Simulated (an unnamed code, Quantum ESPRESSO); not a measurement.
# Band edges of 2H-CrTe2, 1 layer under strain, part 2 of 2

Wanted: deformation of the bands of 2H-CrTe2, 1 layer, driven from Python.

Quantum ESPRESSO 7.5; plane-wave DFT, PBE, GBRV ultrasoft pseudopotentials; geometry by the unnamed code with PAW datasets.

So far: The structure; Geometry from the unnamed code.

### 3. The script

Under ESM bc1 levels count from the vacuum, or from the mean of the two vacuum levels where the sheet has a dipole, so band edges at unlike strains can be compared.

Level of this step: plane-wave DFT, PBE, GBRV ultrasoft pseudopotentials (Quantum ESPRESSO 7.5).

run.py

```python
import json
import numpy as np
from ase import Atoms
from ase.calculators.espresso import Espresso, EspressoProfile

profile = EspressoProfile(command='mpirun -n 4 pw.x -nk 4', pseudo_dir='../pseudo')
pseudopotentials = {'Cr': 'cr_pbe_v1.5.uspp.F.UPF', 'Te': 'te_pbe_v1.uspp.F.UPF'}
system = {'ecutwfc': 40, 'ecutrho': 200, 'occupations': 'smearing', 'smearing': 'fd', 'degauss': 0.002}


def calculator(name, kpts, **extra):
    data = dict(control=dict(tprnfor=True, verbosity='high', disk_io='none'),
                system=system | extra,
                electrons=dict(conv_thr=1e-09, mixing_beta=0.4, mixing_mode='plain',
                               electron_maxstep=100))
    return Espresso(profile=profile, directory=name, pseudopotentials=pseudopotentials, kpts=kpts, input_data=data)


def centre(atoms):
    z = atoms.positions[:, 2]
    atoms.positions[:, 2] -= (z.max() + z.min()) / 2  # ESM wants the slab about z = 0
    return atoms

sheet = Atoms(
    ['Te', 'Cr', 'Te'],
    scaled_positions=[
        [0.3333333333, 0.6666666667, 0.4059524635],
        [0.0000000000, 0.0000000000, 0.4999999711],
        [0.3333333333, 0.6666666667, 0.5940475654]],
    cell=[
        [3.482006855469, 0.000000000000, 0.000000000000],
        [-1.741003427735, 3.015506392988, 0.000000000000],
        [0.000000000000, 0.000000000000, 18.155376998100]],
    pbc=True)

rows = []
for strain in [-0.03, -0.015, 0.0, 0.015, 0.03]:
    atoms = sheet.copy()
    atoms.set_cell(sheet.cell.array * [[1 + strain], [1 + strain], [1]], scale_atoms=True)
    atoms = centre(atoms)
    atoms.calc = calculator(f's{strain:+.3f}', (12, 12, 1), assume_isolated='esm', esm_bc='bc1', nbnd=17)
    energy = atoms.get_potential_energy()
    levels = np.array([atoms.calc.get_eigenvalues(kpt=i) for i in range(len(atoms.calc.get_ibz_k_points()))])
    top, bottom = levels[:, 12].max(), levels[:, 13].min()
    direct = (levels[:, 13] - levels[:, 12]).min()
    rows.append([strain, energy, top, bottom, direct])
    print(f'strain {strain:+.3f}: E = {energy:.5f} eV, valence top {top:.3f}, conduction bottom {bottom:.3f}, '
          f'gap {bottom - top:.3f}, least direct gap {direct:.3f} eV')

x, energy, top, bottom, direct = np.array(rows).T
area = np.linalg.norm(np.cross(*sheet.cell[:2]))
stiffness = np.polyfit(x, energy, 2)[0] / area * 16.0218  # C11 + C12, heights clamped
print(f'valence and conduction edges move by {np.polyfit(x, top, 1)[0]:.2f} and {np.polyfit(x, bottom, 1)[0]:.2f} eV per unit biaxial strain')
print(f'C11 + C12 with clamped heights: {stiffness:.1f} N/m')
json.dump(dict(rows=rows, stiffness=stiffness), open('result.json', 'w'))
```

Run with:

```sh
$ OMP_NUM_THREADS=1 python run.py
```

Log:

```text
strain -0.030: E = -3108.83922 eV, valence top -4.698, conduction bottom -4.082, gap 0.616, least direct gap 0.616 eV
strain -0.015: E = -3108.91229 eV, valence top -4.747, conduction bottom -4.185, gap 0.562, least direct gap 0.562 eV
strain +0.000: E = -3108.94302 eV, valence top -4.798, conduction bottom -4.282, gap 0.516, least direct gap 0.516 eV
strain +0.015: E = -3108.93628 eV, valence top -4.849, conduction bottom -4.373, gap 0.476, least direct gap 0.476 eV
strain +0.030: E = -3108.89648 eV, valence top -4.899, conduction bottom -4.456, gap 0.443, least direct gap 0.443 eV
valence and conduction edges move by -3.37 and -6.24 eV per unit biaxial strain
C11 + C12 with clamped heights: 127.5 N/m
```

The input that ASE wrote for the first run, and its log:

```
&CONTROL
   verbosity        = 'high'
   tprnfor          = .true.
   disk_io          = 'none'
   pseudo_dir       = '../pseudo'
/
&SYSTEM
   nbnd             = 17
   ecutwfc          = 40
   ecutrho          = 200
   occupations      = 'smearing'
   degauss          = 0.002
   smearing         = 'fd'
   assume_isolated  = 'esm'
   esm_bc           = 'bc1'
   ntyp             = 2
   nat              = 3
   ibrav            = 0
/
&ELECTRONS
   electron_maxstep = 100
   conv_thr         = 1e-09
   mixing_mode      = 'plain'
   mixing_beta      = 0.4
/
&IONS
/
&CELL
/
&FCP
/
&RISM
/
ATOMIC_SPECIES
Te 127.6 te_pbe_v1.uspp.F.UPF
Cr 51.9961 cr_pbe_v1.5.uspp.F.UPF

K_POINTS automatic
12 12 1  0 0 0

CELL_PARAMETERS angstrom
3.37754664980493 0.00000000000000 0.00000000000000
-1.68877332490295 2.92504120119836 0.00000000000000
0.00000000000000 0.00000000000000 18.15537699810000

ATOMIC_POSITIONS angstrom
Te -0.0000000002 1.9500274676 -1.7074687432  
Cr 0.0000000000 0.0000000000 -0.0000007870  
Te -0.0000000002 1.9500274676 1.7074687432
```

```text
Program PWSCF v.7.5 starts
[citation notice left out]

     Parallel version (MPI & OpenMP), running on       4 processor cores
     Number of MPI processes:                 4
     Threads/MPI process:                     1

     MPI processes distributed on     1 nodes
[... 1 line left out ...]

Warning: card &CELL ignored
Warning: card &FCP ignored
Warning: card &RISM ignored

     Current dimensions of program PWSCF are:
     Max number of different atomic species (ntypx) = 10
     Max number of k-points (npk) =  40000
     Max angular momentum in pseudopotentials (lmaxx) =  4
     Message from routine setup:
     using ibrav=0 with symmetry is DISCOURAGED, use correct ibrav instead

     K-points division:     npool     =       4
     Subspace diagonalization in iterative solution of the eigenvalue problem:
     a serial algorithm will be used

     G-vector sticks info
     --------------------
     sticks:   dense  smooth     PW     G-vecs:    dense   smooth      PW
     Sum         559     439    139                57857    41257    6947

     Using Slab Decomposition

     bravais-lattice index     =            0
     lattice parameter (alat)  =       6.3826  a.u.
     unit-cell volume          =    1210.4176 (a.u.)^3
     number of atoms/cell      =            3
     number of atomic types    =            2
     number of electrons       =        26.00
     number of Kohn-Sham states=           17
     kinetic-energy cutoff     =      40.0000  Ry
     charge density cutoff     =     200.0000  Ry
     scf convergence threshold =      1.0E-09
     mixing beta               =       0.4000
     number of iterations used =            8  plain     mixing
     Exchange-correlation=  SLA  PW   PBX  PBC
                           (   1   4   3   4   0   0   0)

     Effective Screening Medium Method
     =================================
     Boundary Conditions: Vacuum-Slab-Vacuum
     total charge in unit cell        =   0.0000
     grid points for fit at edges     =        4

[... 10 lines left out ...]
     PseudoPot. # 1 for Te read from file:
     ../pseudo/te_pbe_v1.uspp.F.UPF
     Pseudo is Ultrasoft + core correction, Zval =  6.0
     Generated by new atomic code, or converted to UPF format
     Using radial grid of  891 points,  5 beta functions with:
                l(1) =   0
                l(2) =   0
                l(3) =   1
                l(4) =   1
                l(5) =   2
     Q(r) pseudized with  6 coefficients,  rinner =    1.800   1.800   1.800
                                                       1.800   1.800

     PseudoPot. # 2 for Cr read from file:
     ../pseudo/cr_pbe_v1.5.uspp.F.UPF
     Pseudo is Ultrasoft + core correction, Zval = 14.0
     Generated by new atomic code, or converted to UPF format
     Using radial grid of  857 points,  6 beta functions with:
                l(1) =   0
                l(2) =   0
[... 789 lines left out ...]

          k = 0.0000 0.0000 0.0000 (  5169 PWs)   bands (ev):

   -76.0723 -47.5069 -47.4075 -47.4075 -18.1643 -17.1371 -10.1307  -6.8193
    -5.9229  -5.9229  -5.3446  -5.3446  -5.1532  -1.2324  -1.2324  -1.2114
    -1.2114

     occupation numbers
     1.0000   1.0000   1.0000   1.0000   1.0000   1.0000   1.0000   1.0000
     1.0000   1.0000   1.0000   1.0000   1.0000   0.0000   0.0000   0.0000
     0.0000

[... 144 lines left out ...]

     the Fermi energy is    -4.3896 ev

!    total energy              =    -228.49548841 Ry
     estimated scf accuracy    <          3.3E-10 Ry
     smearing contrib. (-TS)   =      -0.00000002 Ry
     internal energy E=F+TS    =    -228.49548839 Ry

     The total energy is F=E-TS. E is the sum of the following terms:
     one-electron contribution =     565.56771027 Ry
     hartree contribution      =    -286.07596198 Ry
     xc contribution           =     -51.51264286 Ry
     ewald contribution        =    -456.47459382 Ry

     convergence has been achieved in  42 iterations

     negative rho (up, down):  2.706E-03 0.000E+00

     Forces acting on atoms (cartesian axes, Ry/au):

     atom    1 type  1   force =    -0.00000000    0.00000000   -0.02237764
     atom    2 type  2   force =     0.00000000    0.00000000    0.00000000
     atom    3 type  1   force =     0.00000000    0.00000000    0.02237764
     The non-local contrib.  to forces
     atom    1 type  1   force =    -0.00000000   -0.00000000   -0.06145236
     atom    2 type  2   force =     0.00000000    0.00000000    0.00000000
     atom    3 type  1   force =     0.00000000    0.00000000    0.06145236
     The ionic contribution  to forces
     atom    1 type  1   force =     0.00000000   -0.00000000  -40.74745611
     atom    2 type  2   force =    -0.00000000    0.00000000   -0.00000638
     atom    3 type  1   force =     0.00000000   -0.00000000   40.74746249
     The local contribution  to forces
     atom    1 type  1   force =     0.00000000   -0.00000000   40.80724475
     atom    2 type  2   force =    -0.00000000   -0.00000000    0.00028794
     atom    3 type  1   force =     0.00000000   -0.00000000  -40.80724735
     The core correction contribution to forces
     atom    1 type  1   force =    -0.00000000    0.00000000   -0.02068359
     atom    2 type  2   force =     0.00000000   -0.00000000   -0.00000204
     atom    3 type  1   force =    -0.00000000    0.00000000    0.02068359
     The Hubbard contrib.    to forces
     atom    1 type  1   force =     0.00000000    0.00000000    0.00000000
     atom    2 type  2   force =     0.00000000    0.00000000    0.00000000
     atom    3 type  1   force =     0.00000000    0.00000000    0.00000000
     The SCF correction term to forces
     atom    1 type  1   force =    -0.00000000   -0.00000000   -0.00002844
     atom    2 type  2   force =    -0.00000000    0.00000000    0.00000000
     atom    3 type  1   force =     0.00000000    0.00000000    0.00002844

     Total force =     0.031647     Total SCF correction =     0.000040
     Message from routine punch:
     Nothing written, as per user request (disk_io='none')

[... 1 line left out ...]

[... 1 line left out ...]

[... 1 line left out ...]

[... 3 lines left out ...]

[... 1 line left out ...]

[... 2 lines left out ...]

[... 1 line left out ...]

[... 1 line left out ...]

=------------------------------------------------------------------------------=
   JOB DONE.
=------------------------------------------------------------------------------=
```

This step gave:

- biaxial stiffness: 127.5 N/m

Table of band edge from the vacuum level by biaxial strain:

| biaxial strain (%) | valence top (eV) | conduction bottom (eV) |
| --- | --- | --- |
| -3.00 | -4.70 | -4.08 |
| -1.50 | -4.75 | -4.19 |
| 0.00 | -4.80 | -4.28 |
| 1.50 | -4.85 | -4.37 |
| 3.00 | -4.90 | -4.46 |

Gap against biaxial strain:

| biaxial strain (%) | on the mesh (eV) | least direct (eV) |
| --- | --- | --- |
| -3.00 | 0.616 | 0.616 |
| -1.50 | 0.562 | 0.562 |
| 0.00 | 0.516 | 0.516 |
| 1.50 | 0.476 | 0.476 |
| 3.00 | 0.443 | 0.443 |

Table of energy over the lowest by biaxial strain:

| biaxial strain (%) | energy over the lowest (meV) |
| --- | --- |
| -3.00 | 104 |
| -1.50 | 30.7 |
| 0.00 | 0 |
| 1.50 | 6.74 |
| 3.00 | 46.5 |

### 4. The script: PBE, SG15 norm-conserving

Level of this step: plane-wave DFT, PBE, SG15 norm-conserving pseudopotentials (Quantum ESPRESSO 7.5).

run.py is the input of step 3 with these lines changed:

```diff
@@ -6,4 +6,4 @@
 profile = EspressoProfile(command='mpirun -n 4 pw.x -nk 4', pseudo_dir='../pseudo')
-pseudopotentials = {'Cr': 'cr_pbe_v1.5.uspp.F.UPF', 'Te': 'te_pbe_v1.uspp.F.UPF'}
-system = {'ecutwfc': 40, 'ecutrho': 200, 'occupations': 'smearing', 'smearing': 'fd', 'degauss': 0.002}
+pseudopotentials = {'Cr': 'Cr_ONCV_PBE-1.2.upf', 'Te': 'Te_ONCV_PBE-1.2.upf'}
+system = {'ecutwfc': 60, 'ecutrho': 240, 'occupations': 'smearing', 'smearing': 'fd', 'degauss': 0.002}
 
@@ -40,7 +40,7 @@
     atoms = centre(atoms)
-    atoms.calc = calculator(f's{strain:+.3f}', (12, 12, 1), assume_isolated='esm', esm_bc='bc1', nbnd=17)
+    atoms.calc = calculator(f's{strain:+.3f}', (12, 12, 1), assume_isolated='esm', esm_bc='bc1', nbnd=27)
     energy = atoms.get_potential_energy()
     levels = np.array([atoms.calc.get_eigenvalues(kpt=i) for i in range(len(atoms.calc.get_ibz_k_points()))])
-    top, bottom = levels[:, 12].max(), levels[:, 13].min()
-    direct = (levels[:, 13] - levels[:, 12]).min()
+    top, bottom = levels[:, 22].max(), levels[:, 23].min()
+    direct = (levels[:, 23] - levels[:, 22]).min()
     rows.append([strain, energy, top, bottom, direct])
```

Run with:

```sh
$ OMP_NUM_THREADS=1 python run.py
```

Log:

```text
strain -0.030: E = -7035.85195 eV, valence top -4.761, conduction bottom -4.115, gap 0.646, least direct gap 0.646 eV
strain -0.015: E = -7035.91691 eV, valence top -4.809, conduction bottom -4.217, gap 0.592, least direct gap 0.592 eV
strain +0.000: E = -7035.94079 eV, valence top -4.858, conduction bottom -4.313, gap 0.545, least direct gap 0.545 eV
strain +0.015: E = -7035.92843 eV, valence top -4.907, conduction bottom -4.402, gap 0.505, least direct gap 0.505 eV
strain +0.030: E = -7035.88394 eV, valence top -4.955, conduction bottom -4.485, gap 0.471, least direct gap 0.471 eV
valence and conduction edges move by -3.25 and -6.17 eV per unit biaxial strain
C11 + C12 with clamped heights: 123.6 N/m
```

Numbers from this step:

```
biaxial stiffness : 123.6 N/m
```

Band edge from the vacuum level against biaxial strain:

| biaxial strain (%) | valence top (eV) | conduction bottom (eV) |
| --- | --- | --- |
| -3.00 | -4.76 | -4.11 |
| -1.50 | -4.81 | -4.22 |
| 0.00 | -4.86 | -4.31 |
| 1.50 | -4.91 | -4.40 |
| 3.00 | -4.96 | -4.48 |

Gap against biaxial strain:

| biaxial strain (%) | on the mesh (eV) | least direct (eV) |
| --- | --- | --- |
| -3.00 | 0.646 | 0.646 |
| -1.50 | 0.592 | 0.592 |
| 0.00 | 0.545 | 0.545 |
| 1.50 | 0.505 | 0.505 |
| 3.00 | 0.471 | 0.471 |

The energy over the lowest by biaxial strain:

| biaxial strain (%) | energy over the lowest (meV) |
| --- | --- |
| -3.00 | 88.8 |
| -1.50 | 23.9 |
| 0.00 | 0 |
| 1.50 | 12.4 |
| 3.00 | 56.8 |

### 5. By hand

Under equal strain ε in the plane, E = A (C11 + C12) ε². From the points at ±1.5 %: d²E/dε² = (30.74 + 6.74 − 2 × 0.00) meV / 0.015² = 167 eV, and 167/(2 × 10.500 Å²) × 16.02 = 127 N/m.

### 6. Summary of results

- C11 + C12, heights clamped, PBE, GBRV ultrasoft: 128 N/m
- gap on the mesh at zero strain, PBE, GBRV ultrasoft: 0.52 eV
- valence top below the vacuum at zero strain, PBE, GBRV ultrasoft: 4.80 eV
- shift of the valence top per unit biaxial strain, PBE, GBRV ultrasoft: -3.4 eV
- shift of the conduction bottom per unit biaxial strain, PBE, GBRV ultrasoft: -6.2 eV
- C11 + C12, heights clamped, PBE, SG15 norm-conserving: 124 N/m
- gap on the mesh at zero strain, PBE, SG15 norm-conserving: 0.54 eV
- valence top below the vacuum at zero strain, PBE, SG15 norm-conserving: 4.86 eV
- shift of the valence top per unit biaxial strain, PBE, SG15 norm-conserving: -3.2 eV
- shift of the conduction bottom per unit biaxial strain, PBE, SG15 norm-conserving: -6.2 eV

The sheet's biaxial stiffness comes to 128 N/m and its gap at zero strain to 0.52 eV (PBE, GBRV ultrasoft). From −3 % to +3 % the gap on the mesh goes from 0.62 to 0.44 eV; it is direct at every strain. Heights are clamped under strain, which makes a sheet with several atomic planes too stiff. Zero strain is the PBE cell; under PBE the energy is lowest near +0.6 %, so its stiffness is taken away from its own minimum. Semilocal gaps are too small. Spin-orbit coupling is left out; depending on the atoms that carry the levels of interest, it can split and shift them by tens to hundreds of meV.

[Logs are printed without paths, hosts, clocks, repeated set-up lines and the standing remarks that a program may print on its own settings, such as how far it seeks lower states.]

[Hosts, paths, dates, database ids (printed as entryN), source tags and the programs' standing remarks are cut or masked in the printed files.]

[Maps of the electrostatic potential energy from the unnamed code leave out the sawtooth potential of an applied field or a dipole correction, so their vacuum need not be flat; planar profiles and work functions include it.]
